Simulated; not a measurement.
# Li on W(100): change of the work function

Wanted: Δφ(θ) for Li/W(100), starting from the hollow site.

Method: plane-wave DFT, PBE, built-in PAW.

This is a report of a sequence of runs, with most program output left out.

## (1) The structure

The cell holds 5 atoms: 5 W. Its edges and angles: a = 3.160 Å, b = 3.160 Å, c = 24.320 Å, α = 90.0°, β = 90.0°, γ = 90.0°. Vacuum lies along c.

## (2) The clean slab

The bare slab comes first, as the zero from which every change is counted. The two lowest layers are held at bulk places and the upper ones relax. The dipole correction removes the false field that a one-sided slab makes across the periodic vacuum, so each face gets a flat vacuum level of its own.

The input, input.yaml:

```yaml
crystal:
  lattice:
    - [3.16, 0.0, 0.0]
    - [0.0, 3.16, 0.0]
    - [0.0, 0.0, 24.32]
  atoms:
    - { symbol: W, position: [0.0, 0.0, 0.3700657895] }
    - { symbol: W, position: [0.5, 0.5, 0.4350328947] }
    - { symbol: W, position: [0.0, 0.0, 0.5] }
    - { symbol: W, position: [0.5, 0.5, 0.5649671053] }
    - { symbol: W, position: [0.0, 0.0, 0.6299342105] }
kpoints:
  mp_grid: { grid: [10, 10, 1] }
hamiltonian:
  xc: pbe
scf:
  occupations: { method: fermi_dirac, width: 0.1 }
  convergence: { dr2_threshold: 1.0e-08 }
efield:
  axis: 3
  dipole_correction: true
  ramp_position: 0.97
  ramp_width: 0.06
relax:
  f_tol: 0.02
  max_steps: 60
  constraints: [{ sites: [0, 1] }]
output:
  write_potential: true
  write_density: true
  volumetric_format: npy
```

Launch:

```console
$ dft run input.yaml --threads 4 --pin off --max-ram 12288MiB --backend cpu --events-out ev --progress --plain --runs-dir out
```

It took 22 s on 4 threads of Arm Neoverse V2, shared host; peak memory 0.62 GiB; 84 s of CPU time.

The steps of the relaxation:

```csv
step,energy less that of the first step (eV),largest force component (eV/Å)
1,0.0000,1.6387
2,0.2072,2.8808
3,-0.1200,0.1109
4,-0.1207,0.0114
```

Relaxation step 2 was tried and not accepted.

The run keeps the 8 symmetry operations that it works with, so distortions that break them were not tested.

The atoms that moved most (Å):

```csv
atom,dx,dy,dz,length
W5,0.000,0.000,-0.094,0.094
W4,0.000,0.000,0.060,0.060
```

Final coordinates:

```xyz
5
Lattice="3.1600 0.0000 0.0000 0.0000 3.1600 0.0000 0.0000 0.0000 24.3200" Properties=species:S:1:pos:R:3
W     0.0000    0.0000    9.0000
W     1.5800    1.5800   10.5800
W     0.0000    0.0000   12.1569
W     1.5800    1.5800   13.8002
W     0.0000    0.0000   15.2259
```

This step gave:

```yaml
energy_at_zero_smearing: -51918.9410 eV
work_function_upper_face: 4.140 eV
work_function_lower_face: 4.249 eV
dipole_along_the_normal: 0.006030 e·Å
step_between_the_vacuum_levels: -0.1093 eV
```

Running mean over 1.58 Å of the planar mean; the ramp of the sawtooth is left out. Table of electron's electrostatic potential energy less the Fermi level by z:

```csv
z (Å),electron's electrostatic potential energy less the Fermi level (eV)
3.0,4.25
3.5,4.25
4.0,4.25
4.5,4.25
5.0,4.24
5.5,4.22
6.0,4.16
6.5,3.97
7.0,3.41
7.5,1.69
8.0,-2.57
8.5,-7.98
9.0,-11.3
9.5,-12.1
10.0,-12.3
10.5,-12.5
11.0,-12.7
11.5,-12.7
12.0,-12.6
12.5,-12.2
13.0,-12.0
13.5,-12.4
14.0,-13.4
14.5,-13.9
15.0,-13.0
15.5,-10.1
16.0,-5.09
16.5,0.0723
17.0,2.80
17.5,3.69
18.0,3.99
18.5,4.09
19.0,4.12
19.5,4.13
20.0,4.14
20.5,4.14
21.0,4.14
```

The relaxation took 4 steps and lowered the energy by 0.12 eV; the largest force on the free atoms ends at 0.011 eV/Å.

The work function of the upper face is 4.14 eV.

## (3) The covered slab, k-mesh 5×5×1, coverage 0.25 ML

System of this step: LiW20 (Li/W(100)). The cell holds 21 atoms: 20 W and 1 Li. Its edges and angles: a = 6.320 Å, b = 6.320 Å, c = 26.295 Å, α = 90.0°, β = 90.0°, γ = 90.0°. Vacuum lies along c.

The clean slab as it ended is repeated in the plane and the adsorbate is set on one face; the cell's size fixes the coverage, and the k-mesh shrinks with it to keep the sampling density about even. Adsorbate and upper layers relax, since the dipole depends on the height.

The input, input.yaml:

```yaml
crystal:
  lattice:
    - [6.32, 0.0, 0.0]
    - [0.0, 6.32, 0.0]
    - [0.0, 0.0, 26.2945174576]
  atoms:
    - { symbol: W, position: [0.0, 0.0, 0.3422766748] }
    - { symbol: W, position: [0.25, 0.25, 0.4023652465] }
    - { symbol: W, position: [0.0, 0.0, 0.462337423] }
    - { symbol: W, position: [0.25, 0.25, 0.5248322026] }
    - { symbol: W, position: [0.0, 0.0, 0.5790518388] }
    - { symbol: W, position: [0.0, 0.5, 0.3422766748] }
    - { symbol: W, position: [0.25, 0.75, 0.4023652465] }
    - { symbol: W, position: [0.0, 0.5, 0.462337423] }
    - { symbol: W, position: [0.25, 0.75, 0.5248322026] }
    - { symbol: W, position: [0.0, 0.5, 0.5790518388] }
    - { symbol: W, position: [0.5, 0.0, 0.3422766748] }
    - { symbol: W, position: [0.75, 0.25, 0.4023652465] }
    - { symbol: W, position: [0.5, 0.0, 0.462337423] }
    - { symbol: W, position: [0.75, 0.25, 0.5248322026] }
    - { symbol: W, position: [0.5, 0.0, 0.5790518388] }
    - { symbol: W, position: [0.5, 0.5, 0.3422766748] }
    - { symbol: W, position: [0.75, 0.75, 0.4023652465] }
    - { symbol: W, position: [0.5, 0.5, 0.462337423] }
    - { symbol: W, position: [0.75, 0.75, 0.5248322026] }
    - { symbol: W, position: [0.5, 0.5, 0.5790518388] }
    - { symbol: Li, position: [0.25, 0.25, 0.6577233252] }
kpoints:
  mp_grid: { grid: [5, 5, 1] }
hamiltonian:
  xc: pbe
scf:
  occupations: { method: fermi_dirac, width: 0.1 }
  convergence: { dr2_threshold: 1.0e-08 }
efield:
  axis: 3
  dipole_correction: true
  ramp_position: 0.97
  ramp_width: 0.06
relax:
  f_tol: 0.02
  max_steps: 60
  constraints: [{ sites: [0, 1, 5, 6, 10, 11, 15, 16] }]
output:
  bader: true
  dos: { projected: true, e_range: [-8, 4] }
  write_potential: true
  write_density: true
  volumetric_format: npy
  elf: true
```

Run time: 5.6 min. Hardware: 4 threads; peak memory 3.8 GiB; 22 min of CPU time.

Relaxation path:

```csv
step,energy less that of the first step (eV),largest force component (eV/Å)
1,0.0000,0.3313
2,-0.0947,0.3205
3,-0.1809,0.5657
4,-0.1769,0.3797
5,-0.2241,0.0919
6,-0.2264,0.1229
7,-0.2279,0.0182
```

Relaxation step 4 was tried and not accepted.

The run keeps the 8 symmetry operations that it works with, so distortions that break them were not tested.

The atoms that moved most (Å):

```csv
atom,dx,dy,dz,length
Li21,0.000,0.000,-0.354,0.354
W5,-0.139,-0.139,0.037,0.199
W15,0.139,-0.139,0.037,0.199
W10,-0.139,0.139,0.037,0.199
W20,0.139,0.139,0.037,0.199
W19,0.000,0.000,-0.119,0.119
W4,0.000,0.000,0.106,0.106
W18,-0.018,-0.018,0.011,0.028
```

The relaxed structure:

```xyz
21
Lattice="6.3200 0.0000 0.0000 0.0000 6.3200 0.0000 0.0000 0.0000 26.2945" Properties=species:S:1:pos:R:3
W     0.0000    0.0000    9.0000
W     1.5800    1.5800   10.5800
W     0.0185    0.0185   12.1679
W     1.5800    1.5800   13.9067
W    -0.1385   -0.1385   15.2629
W     0.0000    3.1600    9.0000
W     1.5800    4.7400   10.5800
W     0.0185    3.1415   12.1679
W     1.5800    4.7400   13.7884
W    -0.1385    3.2985   15.2629
W     3.1600    0.0000    9.0000
W     4.7400    1.5800   10.5800
W     3.1415    0.0185   12.1679
W     4.7400    1.5800   13.7884
W     3.2985   -0.1385   15.2629
W     3.1600    3.1600    9.0000
W     4.7400    4.7400   10.5800
W     3.1415    3.1415   12.1679
W     4.7400    4.7400   13.6813
W     3.2985    3.2985   15.2629
Li    1.5800    1.5800   16.9404
```

Numbers from this step:

```yaml
energy_at_zero_smearing: -207881.3532 eV
work_function_upper_face: 3.606 eV
work_function_lower_face: 4.239 eV
dipole_along_the_normal: 0.1398 e·Å
step_between_the_vacuum_levels: -0.6333 eV
```

Running mean over 1.58 Å of the planar mean; the ramp of the sawtooth is left out. The electron's electrostatic potential energy less the Fermi level by z:

```csv
z (Å),electron's electrostatic potential energy less the Fermi level (eV)
3.5,4.24
4.0,4.24
4.5,4.24
5.0,4.23
5.5,4.21
6.0,4.15
6.5,3.96
7.0,3.41
7.5,1.68
8.0,-2.56
8.5,-7.96
9.0,-11.3
9.5,-12.1
10.0,-12.3
10.5,-12.5
11.0,-12.5
11.5,-12.6
12.0,-12.5
12.5,-12.4
13.0,-12.2
13.5,-12.4
14.0,-13.1
14.5,-13.4
15.0,-12.8
15.5,-10.4
16.0,-5.80
16.5,-0.992
17.0,1.64
17.5,2.61
18.0,3.18
18.5,3.46
19.0,3.55
19.5,3.59
20.0,3.60
20.5,3.60
21.0,3.61
21.5,3.61
22.0,3.61
22.5,3.61
23.0,3.61
```

The density of states has structure finer than the step of the table below, so its rows give means over 0.25 eV, whole bins alone (the curve runs from -8 to 1.98 eV). Peaks (eV: height): -3.160: 41.9, -3.040: 86.1, -2.860: 41.9, -2.500: 48.6, -0.870: 40.8, -0.540: 41.6, 1.410: 72.1.

Density of states against energy, zero at the Fermi level; means over each step:

```csv
energy (eV),density of states (states/eV a cell)
-7.75,1.76
-7.50,0.885
-7.25,0.535
-7.00,2.07
-6.75,4.53
-6.50,1.79
-6.25,5.35
-6.00,5.33
-5.75,8.70
-5.50,10.1
-5.25,11.8
-5.00,18.2
-4.75,13.1
-4.50,12.0
-4.25,21.5
-4.00,27.4
-3.75,15.4
-3.50,10.9
-3.25,17.2
-3.00,32.8
-2.75,23.8
-2.50,28.9
-2.25,28.8
-2.00,21.3
-1.75,25.7
-1.50,23.3
-1.25,20.7
-1.00,13.7
-0.75,18.2
-0.50,23.8
-0.25,19.4
0.00,23.7
0.25,15.3
0.50,15.2
0.75,18.5
1.00,21.9
1.25,22.1
1.50,35.3
1.75,26.7
```

Projected DOS per atom over height of the atomic layer and energy from the Fermi level. Layers: W4 W4 W4 W4 W4 Li from below.

Ten even steps from '0' (0.00 states/eV) to '9' (2.35 states/eV), each cell a mean:
```
644540
745451
523250
412140
912250
821381
321251
534350
544350
655560
465630
253540
243320
554540
123320
135310
023200
011100
000000
000000
000000
000000
```
Columns: height of the atomic layer (Å) from 9 to 16.9 (not evenly spaced); rows upwards: energy from the Fermi level (eV) from -7.96 to 1.95.

Valence density in the ca plane at fractional y = 0.250, with atoms of W and Li within 0.2 Å of it. It is the smooth field of the valence electrons, not physical close to the nuclei.

Values in e/Å³, 9 rows by 16 columns, each cell a mean:
```
0.1 0.3 0.5 0.4 0.3 0.5 0.4 0.2 0.1 0.0 0.0 0.0 0.0 0.0 0.0 0.0
0.1 0.4 3.6 1.6 0.3 2.9 2.5 0.2 0.1 0.0 0.0 0.0 0.0 0.0 0.0 0.0
0.1 0.5 4.1 2.0 0.3 3.3 2.9 0.2 0.1 0.0 0.0 0.0 0.0 0.0 0.0 0.0
0.1 0.3 0.9 0.5 0.3 0.7 0.6 0.2 0.1 0.0 0.0 0.0 0.0 0.0 0.0 0.0
0.2 0.3 0.3 0.3 0.3 0.3 0.3 0.2 0.1 0.0 0.0 0.0 0.0 0.0 0.0 0.0
0.1 0.3 1.7 0.8 0.3 1.2 1.4 0.2 0.1 0.2 0.0 0.0 0.0 0.0 0.0 0.0
0.1 0.5 4.5 2.2 0.3 3.2 3.7 0.2 1.4 2.8 0.0 0.0 0.0 0.0 0.0 0.0
0.1 0.4 2.6 1.1 0.3 1.7 2.1 0.2 0.3 0.4 0.0 0.0 0.0 0.0 0.0 0.0
0.1 0.3 0.3 0.3 0.3 0.3 0.3 0.2 0.1 0.0 0.0 0.0 0.0 0.0 0.0 0.0
```
Columns run along c (16.0 Å, from fractional 0.31 to 0.92 of the cell), rows up along a (6.3 Å). Atoms in or near the plane, at fractional coordinates: W at (0.40, 0.25), W at (0.53, 0.25), W at (0.40, 0.75), W at (0.52, 0.75), Li at (0.64, 0.25).

ELF in the ca plane at fractional y = 0.250, with atoms of W and Li within 0.2 Å of it. It is the smooth field of the valence electrons, not physical close to the nuclei.

Values in units of 1e-1, 9 rows by 16 columns, each cell a mean:
```
4.0 4.4 2.5 3.7 4.6 3.0 3.0 3.9 3.7 4.0 1.9 0.3 0.0 0.0 0.0 0.0
3.6 3.2 5.3 4.0 3.4 4.9 4.6 3.4 3.2 2.8 1.4 0.3 0.0 0.0 0.0 0.0
3.6 3.0 4.9 4.1 3.0 4.7 4.6 3.2 3.2 2.7 1.3 0.3 0.0 0.0 0.0 0.0
3.9 4.3 2.9 3.5 4.6 3.1 3.0 3.8 3.5 3.6 1.8 0.3 0.0 0.0 0.0 0.0
4.1 4.5 3.1 4.4 4.3 3.7 3.6 4.3 4.7 3.9 1.8 0.3 0.0 0.0 0.0 0.0
3.8 3.9 4.0 3.6 4.3 3.6 3.8 4.3 2.6 1.1 0.4 0.2 0.0 0.0 0.0 0.0
3.5 2.8 4.2 4.1 2.8 4.4 4.5 2.7 3.6 6.9 0.1 0.1 0.0 0.0 0.0 0.0
3.7 3.6 5.0 3.8 4.0 4.2 4.5 3.9 2.4 2.1 0.3 0.1 0.0 0.0 0.0 0.0
4.0 4.5 2.8 4.2 4.4 3.5 3.3 4.5 4.6 3.1 1.6 0.3 0.0 0.0 0.0 0.0
```
Columns run along c (16.0 Å, from fractional 0.31 to 0.92 of the cell), rows up along a (6.3 Å). Atoms in or near the plane, at fractional coordinates: W at (0.40, 0.25), W at (0.53, 0.25), W at (0.40, 0.75), W at (0.52, 0.75), Li at (0.64, 0.25).

Electrostatic potential energy in the ca plane at fractional y = 0.250, with atoms of W and Li within 0.2 Å of it. With pseudopotentials it is smooth inside the atoms' cores, unlike the true potential.

Values in eV, 9 rows by 16 columns, each cell a mean:
```
  6   4  -5   1   4  -3  -1   6   8   8   8   8   8   8   8   8
  8  -1 -46 -22   2 -38 -33   5   9   9   8   8   8   8   8   8
  8  -3 -52 -26   2 -44 -38   5   9   9   8   8   8   8   8   8
  7   4 -13  -3   4  -9  -7   6   8   8   8   8   8   8   8   8
  6   5   3   4   4   4   4   6   7   7   7   8   8   8   8   8
  7   2 -25  -9   5 -16 -19   5   2  -1   6   7   8   8   8   8
  8  -4 -55 -29   3 -41 -47   2 -10 -19   4   7   8   8   8   8
  8   1 -35 -14   4 -23 -28   4   0  -5   5   7   8   8   8   8
  6   5   1   3   5   3   2   6   6   6   7   8   8   8   8   8
```
Columns run along c (16.0 Å, from fractional 0.31 to 0.92 of the cell; values clipped at the 3rd and 97th percentile), rows up along a (6.3 Å). Atoms in or near the plane, at fractional coordinates: W at (0.40, 0.25), W at (0.53, 0.25), W at (0.40, 0.75), W at (0.52, 0.75), Li at (0.64, 0.25).

The relaxation took 7 steps and lowered the energy by 0.23 eV; the largest force on the free atoms ends at 0.018 eV/Å.

By hand: a sheet of dipoles makes a step −p/(ε₀A) in the electron's potential. With e/ε₀ = 180.95 V·Å, p = 0.1398 e·Å and A = 39.94 Å², that is −180.95 × (0.1398) / 39.94 = -0.633 eV, and the two vacuum levels of the run differ by -0.633 eV.

The covered face has 3.61 eV, -0.53 eV against the clean one; the bare back face has moved by -0.01 eV, a measure of how thin the slab is.

## (4) Adsorbate added, k-mesh 5×5×1, coverage 0.5 ML

System of this step: LiW10 (Li/W(100)). The cell holds 22 atoms: 20 W and 2 Li. Cell: a = 6.320 Å, b = 6.320 Å, c = 26.295 Å, α = 90.0°, β = 90.0°, γ = 90.0°. Vacuum lies along c.

Another coverage, to see how the dipoles act on each other as their distance changes.

input.yaml: that of step 3 with these lines changed.

```diff
@@ -27,2 +27,3 @@
     - { symbol: Li, position: [0.25, 0.25, 0.6577233252] }
+    - { symbol: Li, position: [0.75, 0.75, 0.6577233252] }
 kpoints:
@@ -49,2 +50 @@
   volumetric_format: npy
-  elf: true
```

Wall time 3.9 min (4 threads); peak memory 3.9 GiB; 16 min of CPU time.

Relaxation path:

```csv
step,energy less that of the first step (eV),largest force component (eV/Å)
1,0.0000,0.4718
2,-0.0412,0.5323
3,-0.0905,0.0975
4,-0.0921,0.0206
5,-0.0923,0.0019
```

Forces are held to the 16 operations that the run works with; a distortion that breaks them can't arise in this run.

The atoms that moved most (Å):

```csv
atom,dx,dy,dz,length
Li21,0.000,0.000,-0.185,0.185
Li22,0.000,0.000,-0.185,0.185
W5,0.000,0.000,0.026,0.026
W10,0.000,0.000,0.026,0.026
W15,0.000,0.000,0.026,0.026
W20,0.000,0.000,0.026,0.026
W8,0.000,0.000,0.008,0.008
W3,0.000,0.000,0.008,0.008
```

The relaxed structure:

```cif
data_structure
_symmetry_space_group_name_H-M 'P 1'
_symmetry_Int_Tables_number 1
_cell_length_a 6.3200
_cell_length_b 6.3200
_cell_length_c 26.2945
_cell_angle_alpha 90.000
_cell_angle_beta 90.000
_cell_angle_gamma 90.000
_cell_volume 1050.27
loop_
_atom_site_label
_atom_site_type_symbol
_atom_site_fract_x
_atom_site_fract_y
_atom_site_fract_z
_atom_site_occupancy
W1 W 0.00000 0.00000 0.34228 1
W2 W 0.25000 0.25000 0.40237 1
W3 W 0.00000 0.00000 0.46263 1
W4 W 0.25000 0.25000 0.52474 1
W5 W 0.00000 0.00000 0.58004 1
W6 W 0.00000 0.50000 0.34228 1
W7 W 0.25000 0.75000 0.40237 1
W8 W 0.00000 0.50000 0.46263 1
W9 W 0.25000 0.75000 0.52464 1
W10 W 0.00000 0.50000 0.58004 1
W11 W 0.50000 0.00000 0.34228 1
W12 W 0.75000 0.25000 0.40237 1
W13 W 0.50000 0.00000 0.46263 1
W14 W 0.75000 0.25000 0.52464 1
W15 W 0.50000 0.00000 0.58004 1
W16 W 0.50000 0.50000 0.34228 1
W17 W 0.75000 0.75000 0.40237 1
W18 W 0.50000 0.50000 0.46263 1
W19 W 0.75000 0.75000 0.52474 1
W20 W 0.50000 0.50000 0.58004 1
Li21 Li 0.25000 0.25000 0.65068 1
Li22 Li 0.75000 0.75000 0.65068 1
```

This step gave:

```
energy at zero smearing        : -208086.5441 eV
work function, upper face      : 2.976 eV
work function, lower face      : 4.236 eV
dipole along the normal        : 0.2783 e·Å
step between the vacuum levels : -1.261 eV
```

The density of states has structure finer than the step of the table below, so its rows give means over 0.5 eV, whole bins alone (the curve runs from -8 to 1.98 eV). Peaks (eV: height): -3.01: 47.8, -2.89: 73.3, -2.77: 56.8, -2.50: 51.5, -2.44: 47.6, -0.30: 45.0, 1.11: 50.0.

Density of states against energy, zero at the Fermi level; means over each step:

```csv
energy (eV),density of states (states/eV a cell)
-7.5,0.903
-7.0,2.73
-6.5,3.15
-6.0,6.66
-5.5,9.51
-5.0,15.6
-4.5,14.1
-4.0,25.2
-3.5,13.0
-3.0,27.3
-2.5,28.2
-2.0,25.2
-1.5,23.3
-1.0,13.9
-0.5,24.4
0.0,21.1
0.5,17.7
1.0,24.5
1.5,22.8
```

Projected DOS per atom over height of the atomic layer and energy from the Fermi level. Layers: W4 W4 W4 W4 W4 Li2 from below.

Ten even steps from '0' (0.00 states/eV) to '9' (2.22 states/eV), each cell a mean:
```
754430
734330
624261
512141
912281
932380
321241
644350
545450
766670
465740
253430
243420
565550
123320
145410
023200
011100
000000
000000
000000
000000
```
Columns: height of the atomic layer (Å) from 9 to 17.1 (not evenly spaced); rows upwards: energy from the Fermi level (eV) from -7.96 to 1.95.

The relaxation took 5 steps and lowered the energy by 0.092 eV; the largest force on the free atoms ends at 0.0019 eV/Å.

The covered face has 2.98 eV, -1.16 eV against the clean one; the bare back face has moved by -0.01 eV, a measure of how thin the slab is.

## (5) Adsorbate added, k-mesh 10×10×1, coverage 1 ML

System of this step: LiW5 (Li/W(100)). The cell holds 6 atoms: 5 W and 1 Li. Its edges and angles: a = 3.160 Å, b = 3.160 Å, c = 26.295 Å, α = 90.0°, β = 90.0°, γ = 90.0°. Vacuum lies along c.

input.yaml, the sections that differ from step 4:

```yaml
crystal:
  lattice:
    - [3.16, 0.0, 0.0]
    - [0.0, 3.16, 0.0]
    - [0.0, 0.0, 26.2945174576]
  atoms:
    - { symbol: W, position: [0.0, 0.0, 0.3422766748] }
    - { symbol: W, position: [0.5, 0.5, 0.4023652465] }
    - { symbol: W, position: [0.0, 0.0, 0.462337423] }
    - { symbol: W, position: [0.5, 0.5, 0.5248322026] }
    - { symbol: W, position: [0.0, 0.0, 0.5790518388] }
    - { symbol: Li, position: [0.5, 0.5, 0.6577233252] }
kpoints:
  mp_grid: { grid: [10, 10, 1] }
relax:
  f_tol: 0.02
  max_steps: 60
  constraints: [{ sites: [0, 1] }]
output:
  bader: true
  write_potential: true
  write_density: true
  volumetric_format: npy
# hamiltonian, scf, efield: as in step 4
```

Elapsed: 38 s, on 4 threads; peak memory 0.63 GiB.

The steps of the relaxation:

```csv
step,energy less that of the first step (eV),largest force component (eV/Å)
1,0.0000,1.0092
2,-0.0275,1.0821
3,-0.0775,0.1401
4,-0.0794,0.0231
5,-0.0795,0.0013
```

The run keeps the 8 symmetry operations that it works with, so distortions that break them were not tested.

The atoms that moved most (Å):

```csv
atom,dx,dy,dz,length
Li6,0.000,0.000,-0.217,0.217
W5,0.000,0.000,0.052,0.052
W3,0.000,0.000,0.016,0.016
W4,0.000,0.000,-0.010,0.010
```

The relaxed structure:

```cif
data_structure
_symmetry_space_group_name_H-M 'P 1'
_symmetry_Int_Tables_number 1
_cell_length_a 3.1600
_cell_length_b 3.1600
_cell_length_c 26.2945
_cell_angle_alpha 90.000
_cell_angle_beta 90.000
_cell_angle_gamma 90.000
_cell_volume 262.57
loop_
_atom_site_label
_atom_site_type_symbol
_atom_site_fract_x
_atom_site_fract_y
_atom_site_fract_z
_atom_site_occupancy
W1 W 0.00000 0.00000 0.34228 1
W2 W 0.50000 0.50000 0.40237 1
W3 W 0.00000 0.00000 0.46295 1
W4 W 0.50000 0.50000 0.52444 1
W5 W 0.00000 0.00000 0.58104 1
Li6 Li 0.50000 0.50000 0.64948 1
```

The relaxation took 5 steps and lowered the energy by 0.080 eV; the largest force on the free atoms ends at 0.0013 eV/Å.

The covered face has 3.11 eV, -1.03 eV against the clean one; the bare back face has moved by -0.02 eV, a measure of how thin the slab is.

## (6) Work function against coverage

This step: plane-wave DFT, PBE, built-in PAW; work function against coverage.

The runs are now put side by side.

This step gave:

- work function of the clean face: 4.140 eV
- largest change of the work function: -1.165 eV

The work function of the covered face by coverage:

```csv
coverage (adsorbates/nm²),work function of the covered face (eV)
0.00,4.14
2.50,3.61
5.01,2.98
10.01,3.11
```

The dipole per adsorbate comes from the change of the cell's dipole. Coverage, by row:

```csv
coverage (1/nm²),coverage (ML),work function (eV),change (eV),"dipole per adsorbate, positive end outwards (debye)",mean height of the added atoms over the highest substrate atom (Å)
2.504,0.25,3.606,-0.5342,0.556,1.677
5.007,0.5,2.976,-1.165,0.61,1.857
10.01,1,3.107,-1.033,0.269,1.799
```

[end of part 1 of 2]

[Logs are printed without paths, hosts, clocks, repeated set-up lines and the standing remarks that a program may print on its own settings, such as how far it seeks lower states.]

[Hosts, paths, dates, database ids (printed as entryN), source tags and the programs' standing remarks are cut or masked in the printed files.]

[Maps of the electrostatic potential energy from the program leave out the sawtooth potential of an applied field or a dipole correction, so their vacuum need not be flat; planar profiles and work functions include it.]

[The density of states shown here was stored with 400 of the rows of the run's finer table, so its peaks can read low, often by over a quarter, or be missed, and its means over a window can be off by a tenth or more.]
